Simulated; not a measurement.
The system is Ag(110).

The cell holds 7 atoms: 7 Ag. Its edges and angles: a = 4.090 Å, b = 2.892 Å, c = 26.676 Å, α = 90.0°, β = 90.0°, γ = 90.0°. Vacuum lies along c.

```xyz
7
Lattice="4.0900 0.0000 0.0000 0.0000 2.8921 0.0000 0.0000 0.0000 26.6762" Properties=species:S:1:pos:R:3
Ag    0.0000    0.0000    9.0000
Ag    2.0450    1.4460   10.4460
Ag    0.0000    0.0000   11.8921
Ag    2.0450    1.4460   13.3381
Ag    0.0000    0.0000   14.7841
Ag    2.0450    1.4460   16.2302
Ag    0.0000    0.0000   17.6762
```

Level of theory: plane-wave DFT, PBE, built-in PAW. Settings: metal Ag, face 110, setting PBE, built-in PAW (420 eV).

Running mean over 1.446 Å of the planar mean; the ramp of the sawtooth is left out.

**Question.** Give the electron's electrostatic potential energy less the Fermi level against z at this level of theory.

In the vacuum the potential turns flat, and its height over the Fermi level, 4.12 eV, is the work function of the face beside that plateau.

The electron's electrostatic potential energy less the Fermi level by z:

| z (Å) | electron's electrostatic potential energy less the Fermi level (eV) |
| --- | --- |
| 3.5 | 4.12 |
| 4.0 | 4.12 |
| 4.5 | 4.12 |
| 5.0 | 4.12 |
| 5.5 | 4.11 |
| 6.0 | 4.10 |
| 6.5 | 4.04 |
| 7.0 | 3.85 |
| 7.5 | 3.09 |
| 8.0 | 0.769 |
| 8.5 | -2.55 |
| 9.0 | -4.98 |
| 9.5 | -5.78 |
| 10.0 | -5.96 |
| 10.5 | -6.04 |
| 11.0 | -6.08 |
| 11.5 | -6.09 |
| 12.0 | -6.08 |
| 12.5 | -6.08 |
| 13.0 | -6.08 |
| 13.5 | -6.08 |
| 14.0 | -6.08 |
| 14.5 | -6.08 |
| 15.0 | -6.08 |
| 15.5 | -6.09 |
| 16.0 | -6.06 |
| 16.5 | -6.00 |
| 17.0 | -5.87 |
| 17.5 | -5.42 |
| 18.0 | -3.59 |
| 18.5 | -0.386 |
| 19.0 | 2.47 |
| 19.5 | 3.69 |
| 20.0 | 4.00 |
| 20.5 | 4.09 |
| 21.0 | 4.11 |
| 21.5 | 4.12 |
| 22.0 | 4.12 |
| 22.5 | 4.12 |
| 23.0 | 4.12 |
| 23.5 | 4.12 |

Wall times in the study that this comes from, which may hold more runs than are used here (Ag, 7 atoms, k-mesh 10×14×1), all on 4 threads of Arm Neoverse N1, shared host:

| run | level | cutoff | wall time |
| --- | --- | --- | --- |
| SCF | PBE | 420 eV | 78 s |
| SCF | LDA | 420 eV | 79 s |
| SCF | PBEsol | 420 eV | 82 s |
| SCF | RPBE | 420 eV | 80 s |
| SCF | r2SCAN | 500 eV | 6.1 min |
| SCF | PBE | 1380 eV | 5.4 min |
| SCF | PBE | 960 eV | 4.4 min |
| SCF | LDA | 1170.1 eV | 6.6 min |
| relaxation of atoms | PBE | 420 eV | 3.5 min |
| SCF | PBE, spin-orbit | 420 eV | 13 min |

[Logs are printed without paths, hosts, clocks, repeated set-up lines and the standing remarks that a program may print on its own settings, such as how far it seeks lower states.]

[Hosts, paths, dates, database ids (printed as entryN), source tags and the programs' standing remarks are cut or masked in the printed files.]

[Maps of the electrostatic potential energy from the program leave out the sawtooth potential of an applied field or a dipole correction, so their vacuum need not be flat; planar profiles and work functions include it.]
